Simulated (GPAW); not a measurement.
Entries from a set of simulations; values are calculated unless marked as measured.

A Ti chain with two Pt atoms in line: transmission at several levels. The cell holds 16 atoms: 14 Ti and 2 Pt. Cell: a = 9.000 Å, b = 9.000 Å, c = 36.867 Å, α = 90.0°, β = 90.0°, γ = 90.0°. Regions: left lead, 7 atoms (7 Ti); channel, 2 atoms (2 Pt); right lead, 7 atoms (7 Ti). Vacuum lies along a and b. The structure is stacked along c, and the current runs across the ab planes. The calculation used GPAW LCAO, PAW setups; Landauer transmission from Green's functions with principal layers (ASE), zero bias (and 1 further level or step) in GPAW 26.7.0, with DZP basis, PBE, grid spacing 0.2 Å, smearing width 0.1 eV, energies (-2, 2, 0.05) eV, broadening 0.0001 eV, 1×1×2 SCF mesh, 10 k-points along the leads, period 11.5 Å, temperature 77 K, bias (0.1, 0.2, 0.5, 1, 1.5, 2) V in one of its runs. The conductance is 1.88 G₀. The transmission at the Fermi level, mean of the spins is 1.88. It took 6 runs, 12 min in all on 1 thread of Arm Neoverse V2, shared host (the runs of this entry). In the dzp basis the junction conducts 1.88 G₀ at 77 K, with T = 1.88 a spin at the Fermi level; the sz basis reaches that conductance within 10 %. At the Fermi level the three most open eigenchannels pass 0.92, 0.39 and 0.39. The geometry was built from estimated bond lengths and not relaxed, so the numbers describe this model structure. The run had no spin polarisation, so a magnetic state, which chains and small molecules with open shells often have, wasn't tested. Spin-orbit coupling is left out, which matters for the heavy atoms here. The currents use the zero-bias T(E) throughout, which holds only while the bias is small against the distance to the nearest feature.

[Hosts, paths, dates, database ids (printed as entryN), source tags and the programs' standing remarks are cut or masked in the printed files.]
